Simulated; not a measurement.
**3-layer 1T-SbSBr (AA) in a perpendicular field**

What dipole does a perpendicular field induce in the 3-layer 1T-SbSBr (AA), and does the gap follow? A positive field points along +c.

Calculated with an electronic-structure code; plane-wave DFT, PBEsol-D3(BJ), built-in PAW, in the first sound run; inputs show where later runs differ.

Most raw output is cut from this account.

## Step 1: Starting point

The cell holds 9 atoms: 3 Br, 3 Sb and 3 S. Cell: a = 4.056 Å, b = 4.056 Å, c = 60.205 Å, α = 90.0°, β = 90.0°, γ = 120.0°. Regions: layer 1: 1T-SbSBr, 3 atoms (1 Br, 1 Sb and 1 S); layer 2: 1T-SbSBr, 3 atoms (1 Br, 1 Sb and 1 S); layer 3: 1T-SbSBr, 3 atoms (1 Br, 1 Sb and 1 S). Vacuum lies along c.

## Step 2: Relaxing the slab

The starting cell is a guess, so the in-plane lattice and the atoms are relaxed first, with the slab cut off from its images along the normal.

Contents of input.yaml:

```yaml
crystal:
  lattice:
    - [4.05625, 0.0, 0.0]
    - [-2.028125, 3.5128155441, 0.0]
    - [0.0, 0.0, 60.2052624973]
  atoms:
    - { symbol: Br, position: [0.6666666667, 0.3333333333, 0.3787044364] }
    - { symbol: Sb, position: [0.0, 0.0, 0.4051358669] }
    - { symbol: S, position: [0.3333333333, 0.6666666667, 0.4252411351] }
    - { symbol: Br, position: [0.6666666667, 0.3333333333, 0.4767316506] }
    - { symbol: Sb, position: [0.0, 0.0, 0.5031630812] }
    - { symbol: S, position: [0.3333333333, 0.6666666667, 0.5232683494] }
    - { symbol: Br, position: [0.6666666667, 0.3333333333, 0.5747588649] }
    - { symbol: Sb, position: [0.0, 0.0, 0.6011902954] }
    - { symbol: S, position: [0.3333333333, 0.6666666667, 0.6212955636] }
  periodic: [true, true, false]
kpoints:
  mp_grid: { grid: [12, 12, 1] }
hamiltonian:
  xc: pbesol
  dispersion: d3bj
scf:
  occupations: { method: fermi_dirac, width: 0.05 }
  convergence: { dr2_threshold: 1.0e-09 }
relax:
  f_tol: 0.004
  max_steps: 90
  cell: {}
output:
  write_potential: true
  write_density: true
  volumetric_format: npy
```

Run with:

```
$ dft run input.yaml --threads 4 --pin off --max-ram 12288MiB --backend cpu --events-out ev --progress --plain --runs-dir out
```

The job ended after 57 s (4 threads of AMD EPYC 9R45 (Zen 5), shared host; peak memory 1.8 GiB; 3.7 min of CPU time).

The steps of the relaxation:

| step | energy less that of the first step (eV) | largest force component (eV/Å) | volume (Å³) |
| --- | --- | --- | --- |
| 1 | 0.0000 | 1.4107 | 857.86 |
| 2 | -0.6459 | 0.2068 | 851.72 |
| 3 | -0.8602 | 0.2003 | 796.22 |
| 4 | -0.8776 | 0.0426 | 784.97 |
| 5 | -0.8789 | 0.0084 | 782.70 |
| 6 | -0.8789 | 0.0014 | 782.57 |
| 7* | -0.8758 | 0.0017 | 782.57 |

Relaxation steps marked * repeat the geometry before them on a plane-wave basis chosen anew for their cell, so energy and pressure can jump there.

Forces are held to the 6 operations that the run works with; a distortion that breaks them can't arise in this run.

| cell as run | before | after | change |
| --- | --- | --- | --- |
| a (Å) | 4.056 | 3.874 | -4.5 % |
| b (Å) | 4.056 | 3.874 | -4.5 % |

The atoms that moved most (Å, along periodic axes as changes of fractional coordinates times the final cell, across vacuum about the mean position):

| atom | dx | dy | dz | length |
| --- | --- | --- | --- | --- |
| Br1 | 0.000 | 0.000 | -0.376 | 0.376 |
| S9 | 0.000 | 0.000 | 0.325 | 0.325 |
| Br4 | 0.000 | 0.000 | -0.284 | 0.284 |
| S6 | 0.000 | 0.000 | 0.239 | 0.239 |
| Br7 | 0.000 | 0.000 | -0.202 | 0.202 |
| S3 | 0.000 | 0.000 | 0.157 | 0.157 |
| Sb8 | 0.000 | 0.000 | 0.132 | 0.132 |
| Sb5 | 0.000 | 0.000 | 0.048 | 0.048 |

Final coordinates:

```cif
data_structure
_symmetry_space_group_name_H-M 'P 1'
_symmetry_Int_Tables_number 1
_cell_length_a 3.8742
_cell_length_b 3.8742
_cell_length_c 60.2053
_cell_angle_alpha 90.000
_cell_angle_beta 90.000
_cell_angle_gamma 120.000
_cell_volume 782.57
loop_
_atom_site_label
_atom_site_type_symbol
_atom_site_fract_x
_atom_site_fract_y
_atom_site_fract_z
_atom_site_occupancy
Br1 Br 0.66667 0.33333 0.37247 1
Sb2 Sb 0.00000 0.00000 0.40450 1
S3 S 0.33333 0.66667 0.42785 1
Br4 Br 0.66667 0.33333 0.47201 1
Sb5 Sb 0.00000 0.00000 0.50396 1
S6 S 0.33333 0.66667 0.52723 1
Br7 Br 0.66667 0.33333 0.57141 1
Sb8 Sb 0.00000 0.00000 0.60339 1
S9 S 0.33333 0.66667 0.62669 1
```

The lattice constant a goes from 4.056 to 3.874 Å.

## Step 3: Single point, field 0, start network

A sawtooth potential applies the field, turning back in the middle of the vacuum. With the dipole correction the typed value is the field outside the slab. The induced dipole is small, so the SCF threshold is tight.

The cell differs from the one that the last finished run ended in (c 60.205 → 33.306 Å).

Contents of input.yaml:

```yaml
crystal:
  lattice:
    - [3.8741611837, 0.0, 0.0]
    - [-1.9370805918, 3.3551220034, 0.0]
    - [0.0, 0.0, 33.3055821623]
  atoms:
    - { symbol: Br, position: [0.6666666667, 0.3333333333, 0.2702249718] }
    - { symbol: Sb, position: [0.0, 0.0, 0.3281281649] }
    - { symbol: S, position: [0.3333333333, 0.6666666667, 0.370332934] }
    - { symbol: Br, position: [0.6666666667, 0.3333333333, 0.4501626162] }
    - { symbol: Sb, position: [0.0, 0.0, 0.5079205283] }
    - { symbol: S, position: [0.3333333333, 0.6666666667, 0.5499900769] }
    - { symbol: Br, position: [0.6666666667, 0.3333333333, 0.6298456667] }
    - { symbol: Sb, position: [0.0, 0.0, 0.6876556024] }
    - { symbol: S, position: [0.3333333333, 0.6666666667, 0.7297750282] }
kpoints:
  mp_grid: { grid: [12, 12, 1] }
  band_path:
    path: [[0, 0, 0], [0.5, 0, 0], [0.33333333, 0.33333333, 0], [0, 0, 0]]
    npoints: 16
hamiltonian:
  xc: pbesol
  dispersion: d3bj
scf:
  occupations: { method: fermi_dirac, width: 0.05 }
  convergence: { dr2_threshold: 1.0e-10 }
efield:
  axis: 3
  dipole_correction: true
  ramp_position: 0.97
  ramp_width: 0.06
  amplitude: 0
output:
  dos: { projected: true, e_range: [-6, 5] }
  bader: true
  write_potential: true
  write_density: true
  volumetric_format: npy
  elf: true
```

Elapsed: 18 s, on 4 threads; peak memory 1.3 GiB.

This step gave:

| Item | Value |
| --- | --- |
| dipole along the normal | 0.02289 e·Å |
| gap along the path | 1.175 eV |
| smallest direct gap along the path | 1.293 eV |
| step between the vacuum levels | -0.3187 eV |
| ionisation energy, upper face | 5.649 eV |
| electron affinity, upper face | 4.474 eV |
| ionisation energy, lower face | 5.968 eV |
| gap, the smaller of path and mesh | 1.175 eV |

Running mean over a fixed 2.5 Å (it still follows the layers) of the planar mean; the ramp of the sawtooth is left out. The electron's electrostatic potential energy less the Fermi level by z:

| z (Å) | electron's electrostatic potential energy less the Fermi level (eV) |
| --- | --- |
| 3.5 | 5.32 |
| 4.0 | 5.32 |
| 4.5 | 5.32 |
| 5.0 | 5.32 |
| 5.5 | 5.31 |
| 6.0 | 5.30 |
| 6.5 | 5.22 |
| 7.0 | 4.82 |
| 7.5 | 3.15 |
| 8.0 | 0.521 |
| 8.5 | -1.40 |
| 9.0 | -2.76 |
| 9.5 | -4.54 |
| 10.0 | -5.37 |
| 10.5 | -5.08 |
| 11.0 | -5.34 |
| 11.5 | -5.80 |
| 12.0 | -4.62 |
| 12.5 | -2.46 |
| 13.0 | -0.592 |
| 13.5 | -0.0906 |
| 14.0 | -0.861 |
| 14.5 | -1.84 |
| 15.0 | -3.02 |
| 15.5 | -4.77 |
| 16.0 | -5.57 |
| 16.5 | -5.25 |
| 17.0 | -5.51 |
| 17.5 | -5.93 |
| 18.0 | -4.69 |
| 18.5 | -2.53 |
| 19.0 | -0.688 |
| 19.5 | -0.232 |
| 20.0 | -1.01 |
| 20.5 | -1.99 |
| 21.0 | -3.19 |
| 21.5 | -4.93 |
| 22.0 | -5.67 |
| 22.5 | -5.35 |
| 23.0 | -5.64 |
| 23.5 | -6.03 |
| 24.0 | -4.72 |
| 24.5 | -2.46 |
| 25.0 | -0.190 |
| 25.5 | 2.02 |
| 26.0 | 3.86 |
| 26.5 | 4.75 |
| 27.0 | 4.95 |
| 27.5 | 4.99 |
| 28.0 | 5.00 |
| 28.5 | 5.00 |
| 29.0 | 5.00 |
| 29.5 | 5.00 |
| 30.0 | 5.00 |

The density of states has structure finer than the step of the table below, so its rows give means over 0.25 eV, whole bins alone (the curve runs from -6 to 1.55 eV). Peaks (eV: height): -3.350: 15.9, -2.970: 19.5, -2.860: 17.4, -2.640: 13.4, -2.580: 16.0, -2.390: 16.9, -2.110: 21.4.

Density of states against energy, zero at the Fermi level of the run, which the smearing sets inside the gap; means over each step:

| energy (eV) | density of states (states/eV a cell) |
| --- | --- |
| -5.75 | 4.95 |
| -5.50 | 6.11 |
| -5.25 | 6.05 |
| -5.00 | 5.60 |
| -4.75 | 6.60 |
| -4.50 | 7.45 |
| -4.25 | 8.53 |
| -4.00 | 8.24 |
| -3.75 | 5.92 |
| -3.50 | 6.78 |
| -3.25 | 9.12 |
| -3.00 | 10.0 |
| -2.75 | 10.6 |
| -2.50 | 12.8 |
| -2.25 | 6.55 |
| -2.00 | 2.19 |
| -1.75 | 2.54 |
| -1.50 | 4.65 |
| -1.25 | 7.18 |
| -1.00 | 5.85 |
| -0.75 | 2.25 |
| -0.50 | 0 |
| -0.25 | 0 |
| 0.00 | 0 |
| 0.25 | 0 |
| 0.50 | 0.0647 |
| 0.75 | 0.672 |
| 1.00 | 2.70 |
| 1.25 | 4.46 |

Projected DOS per atom over height of the atomic layer and energy from the Fermi level. Layers: Br Sb S Br Sb S Br Sb S from below.

Ten even steps from '0' (0.00 states/eV) to '9' (2.90 states/eV), each cell a mean:
```
030031141
010020020
000000000
000000000
000000000
000000000
001000000
213213112
212213213
000101112
301100000
906805402
604603905
503413605
312413414
312312212
323323323
222322423
222222322
111222222
232222221
011121222
```
Columns: height of the atomic layer (Å) from 9 to 24.3 (not evenly spaced); rows upwards: energy from the Fermi level (eV) from -5.96 to 1.51.

The electronic bands at the labelled points (eV, zero at the Fermi level of the run, which the smearing sets inside the gap):

| point | band 39 | band 40 | band 41 | band 42 | band 43 | band 44 | band 45 | band 46 |
| --- | --- | --- | --- | --- | --- | --- | --- | --- |
| Γ | -2.14 | -1.75 | -1.20 | -0.78 | 0.52 | 0.60 | 0.72 | 1.52 |
| halfway | -2.18 | -1.47 | -1.13 | -0.82 | 0.97 | 1.29 | 1.62 | 2.20 |
| M | -2.35 | -2.05 | -1.85 | -1.43 | 0.98 | 1.28 | 1.52 | 2.37 |
| halfway | -2.44 | -1.55 | -1.37 | -1.25 | 1.73 | 1.84 | 2.07 | 2.25 |
| K | -2.36 | -1.75 | -1.33 | -0.93 | 1.71 | 2.21 | 2.23 | 2.65 |
| halfway | -2.19 | -1.10 | -0.99 | -0.83 | 1.60 | 1.73 | 1.78 | 2.07 |
| Γ | -2.14 | -1.75 | -1.20 | -0.78 | 0.52 | 0.60 | 0.72 | 1.52 |

Valence density in the ca plane at fractional y = 0.000, with atoms of Sb within 0.2 Å of it. It is the smooth field of the valence electrons, not physical close to the nuclei.

Ten steps, logarithmic in the rise over the least value, from '0' (0 e/Å³) to '9' (19 e/Å³), each cell a mean:
```
00000000000000000000012589631000000001247974
00000000000000000000012355421000000001134542
00000000000000000001111122211100000111112221
00000000000000000011111111111110001111111111
00000000000000000112211000112210001222100011
00000000000000000112211001112110001221110111
00000000000000000011111111111110001111111111
00000000000000000000111233221100000001123332
00000000000000000000012477531000000001236763
00000000000000000000013699731000000001258984
```
Columns run along c (16.0 Å, from fractional 0.06 to 0.54 of the cell), rows up along a (3.9 Å). Atoms in or near the plane, at fractional coordinates: Sb at (0.33, 0.00), Sb at (0.51, 0.00).

ELF in the ca plane at fractional y = 0.000, with atoms of Sb within 0.2 Å of it. It is the smooth field of the valence electrons, not physical close to the nuclei.

Ten even steps from '0' (0.00) to '9' (0.81), each cell a mean:
```
00000000000000002540003320000000145200233100
00000000000001112444233321000011134433333210
00000000000135653344444454200256433444445431
00000000001468997422235787411589853223467762
00000000002579998521136888511699974112478873
00000000002479998521136788511599973112478872
00000000001357875333344666300478643333456651
00000000000023332344444432100133224444443320
00000000000000002442113321000000135311333100
00000000000000003530003320000000144100133100
```
Columns run along c (16.0 Å, from fractional 0.11 to 0.59 of the cell), rows up along a (3.9 Å). Atoms in or near the plane, at fractional coordinates: Sb at (0.33, 0.00), Sb at (0.51, 0.00).

Electrostatic potential energy in the ca plane at fractional y = 0.000, with atoms of Sb within 0.2 Å of it. With pseudopotentials it is smooth inside the atoms' cores, unlike the true potential.

Ten even steps from '0' (-27 eV) to '9' (7 eV), each cell a mean:
```
99999999999999999999974000026899999998500000
99999999999999999999986200157899999998730003
99999999999999999999988654678999999998875457
99999999999999999998888888888899999888888888
99999999999999999988889998888889998888899888
99999999999999999988889888888889999888888888
99999999999999999999888777788899999988887678
99999999999999999999987421368999999998752125
99999999999999999999985000037899999998610001
99999999999999999999973000016899999998400000
```
Columns run along c (16.0 Å, from fractional 0.06 to 0.54 of the cell; values clipped at the 3rd and 97th percentile), rows up along a (3.9 Å). Atoms in or near the plane, at fractional coordinates: Sb at (0.33, 0.00), Sb at (0.51, 0.00).

The gap is 1.17 eV, with the valence edge 5.65 eV and the conduction edge 4.47 eV under the upper vacuum level. Spin-orbit coupling, left out in this run, matters for the bands of elements this heavy.

## Step 4: Atoms held, field 0.05 V/Å

Edit input.yaml of step 3 so:

```diff
@@ -31,6 +31,4 @@
   ramp_width: 0.06
-  amplitude: 0
+  amplitude: 0.05
 output:
-  dos: { projected: true, e_range: [-6, 5] }
-  bader: true
   write_potential: true
@@ -38,2 +36 @@
   volumetric_format: npy
-  elf: true
```

Wall time 8.5 s (4 threads); peak memory 1.1 GiB.

The dipole is 0.0787 e·Å, 0.0559 e·Å from its value without field, and the gap 1.196 eV.

## Step 5: Single point, field -0.05 V/Å

Edit input.yaml of step 4 so:

```diff
@@ -31,3 +31,3 @@
   ramp_width: 0.06
-  amplitude: 0.05
+  amplitude: -0.05
 output:
```

It took 8.4 s on 4 threads; peak memory 1.2 GiB; 32 s of CPU time.

The dipole is -0.0330 e·Å, -0.0559 e·Å from its value without field, and the gap 1.130 eV.

## Step 6: Atoms held, field 0.1 V/Å

Edit input.yaml of step 5 so:

```diff
@@ -29,5 +29,5 @@
   dipole_correction: true
-  ramp_position: 0.97
-  ramp_width: 0.06
-  amplitude: -0.05
+  ramp_position: 0.9625
+  ramp_width: 0.0706
+  amplitude: 0.1
 output:
```

Wall time 8.4 s (4 threads); peak memory 1.2 GiB.

The dipole is 0.135 e·Å, 0.112 e·Å from its value without field, and the gap 1.187 eV.

## Step 7: Atoms held, field 0.2 V/Å

Edit input.yaml of step 6 so:

```diff
@@ -31,3 +31,3 @@
   ramp_width: 0.0706
-  amplitude: 0.1
+  amplitude: 0.2
 output:
```

It took 8.8 s on 4 threads; peak memory 1.2 GiB; 33 s of CPU time.

The dipole is 0.246 e·Å, 0.223 e·Å from its value without field, and the gap 1.122 eV.

## Step 8: Atoms held, field 0.3 V/Å

Edit input.yaml of step 7 so:

```diff
@@ -29,6 +29,8 @@
   dipole_correction: true
-  ramp_position: 0.9625
-  ramp_width: 0.0706
-  amplitude: 0.2
+  ramp_position: 0.9603
+  ramp_width: 0.0749
+  amplitude: 0.3
 output:
+  dos: { projected: true, e_range: [-6, 5] }
+  bader: true
   write_potential: true
@@ -36 +38,2 @@
   volumetric_format: npy
+  elf: true
```

Wall time 17 s (4 threads); peak memory 1.3 GiB; 68 s of CPU time.

The dipole is 0.358 e·Å, 0.335 e·Å from its value without field, and the gap 1.030 eV.

## Step 9: Response, atoms held

This step: plane-wave DFT, PBEsol-D3(BJ), built-in PAW; response to a field along the normal, atoms held.

The dipoles give the slope, and the difference of two potentials shows where the field is screened.

Numbers from this step:

| Quantity | Value |
| --- | --- |
| equivalent conductor thickness p/(ε₀AE) | 15.55 Å |
| distance between the outer atoms | 15.31 Å |

Table of dipole of the cell by applied field:

| applied field (V/Å) | dipole of the cell (e·Å) |
| --- | --- |
| -0.050 | -0.0330 |
| 0.000 | 0.0229 |
| 0.050 | 0.0787 |
| 0.100 | 0.135 |
| 0.200 | 0.246 |
| 0.300 | 0.358 |

Local field over the applied field, running mean. From the potentials at -0.05 and 0.05 V/Å; running mean over 2.5 Å. Table of local field over applied field by z:

z (Å), local field over applied field and a bar:
```
      4.5      0.999 ##############################
      5.0      0.998 ##############################
      5.5      0.993 ##############################
      6.0      0.978 #############################
      6.5      0.937 ############################
      7.0      0.843 #########################
      7.5      0.694 #####################
      8.0      0.521 ###############
      8.5      0.347 ##########
      9.0      0.200 #####
      9.5      0.105 ##
     10.0      0.062 #
     10.5      0.040 
     11.0      0.037 
     11.5      0.051 #
     12.0      0.091 ##
     12.5      0.159 ####
     13.0      0.225 ######
     13.5      0.252 #######
     14.0      0.243 #######
     14.5      0.202 #####
     15.0      0.136 ###
     15.5      0.079 ##
     16.0      0.048 #
     16.5      0.031 
     17.0      0.030 
     17.5      0.047 #
     18.0      0.092 ##
     18.5      0.162 ####
     19.0      0.228 ######
     19.5      0.254 #######
     20.0      0.243 #######
     20.5      0.200 #####
     21.0      0.134 ###
     21.5      0.080 ##
     22.0      0.050 #
     22.5      0.033 
     23.0      0.034 
     23.5      0.058 #
     24.0      0.122 ###
     24.5      0.249 #######
     25.0      0.421 ############
     25.5      0.600 ##################
     26.0      0.763 #######################
     26.5      0.888 ###########################
     27.0      0.956 #############################
     27.5      0.985 ##############################
     28.0      0.995 ##############################
     28.5      0.998 ##############################
     29.0      1.000 ##############################
```

Electrons, planar mean, per unit field. Table of induced electron density by z:

z (Å), induced electron density (e/Å³ per V/Å) and a bar from the least value:
```
      4.5    0.00000 ##############
      5.0    0.00001 ##############
      5.5    0.00003 ##############
      6.0    0.00009 ##############
      6.5    0.00029 ###############
      7.0    0.00085 ##################
      7.5    0.00217 ########################
      8.0    0.00363 ##############################
      8.5    0.00239 #########################
      9.0    0.00076 #################
      9.5    0.00037 ###############
     10.0   -0.00017 #############
     10.5    0.00004 ##############
     11.0    0.00056 ################
     11.5   -0.00001 ##############
     12.0   -0.00080 ##########
     12.5   -0.00114 #########
     13.0   -0.00176 ######
     13.5   -0.00061 ###########
     14.0    0.00154 #####################
     14.5    0.00163 #####################
     15.0    0.00049 ################
     15.5    0.00024 ###############
     16.0   -0.00006 ##############
     16.5    0.00005 ##############
     17.0    0.00049 ################
     17.5   -0.00008 ##############
     18.0   -0.00085 ##########
     18.5   -0.00116 #########
     19.0   -0.00174 ######
     19.5   -0.00053 ############
     20.0    0.00161 #####################
     20.5    0.00159 #####################
     21.0    0.00045 ################
     21.5    0.00022 ###############
     22.0   -0.00010 #############
     22.5    0.00001 ##############
     23.0    0.00059 ################
     23.5   -0.00010 #############
     24.0   -0.00112 #########
     24.5   -0.00144 #######
     25.0   -0.00311 
     25.5   -0.00298 #
     26.0   -0.00151 #######
     26.5   -0.00057 ###########
     27.0   -0.00020 #############
     27.5   -0.00007 ##############
     28.0   -0.00002 ##############
     28.5   -0.00001 ##############
     29.0    0.00000 ##############
```

The smaller of the gaps on the path and on the k-mesh, counted as 0 under 0.03 eV. Table of gap by applied field:

| applied field (V/Å) | gap (eV) |
| --- | --- |
| -0.050 | 1.13 |
| 0.000 | 1.17 |
| 0.050 | 1.20 |
| 0.100 | 1.19 |
| 0.200 | 1.12 |
| 0.300 | 1.03 |

By hand: between -0.05 and 0.05 V/Å the dipole changes by 0.1117 e·Å, a slope of 1.117 e·Å²/V. A perfect conductor of thickness t has p = ε₀AEt, so t = 180.95 × 1.117 / 12.998 = 15.55 Å (e/ε₀ = 180.95 V·Å, A in Å²).

The induced dipole is that of a conductor 15.55 Å thick.

(Part 1 of 2 ends here.)

[Logs are printed without paths, hosts, clocks, repeated set-up lines and the standing remarks that a program may print on its own settings, such as how far it seeks lower states.]

[Hosts, paths, dates, database ids (printed as entryN), source tags and the programs' standing remarks are cut or masked in the printed files.]

[Maps of the electrostatic potential energy from the program leave out the sawtooth potential of an applied field or a dipole correction, so their vacuum need not be flat; planar profiles and work functions include it.]

[The density of states shown here was stored with 400 of the rows of the run's finer table, so its peaks can read low, often by over a quarter, or be missed, and its means over a window can be off by a tenth or more.]
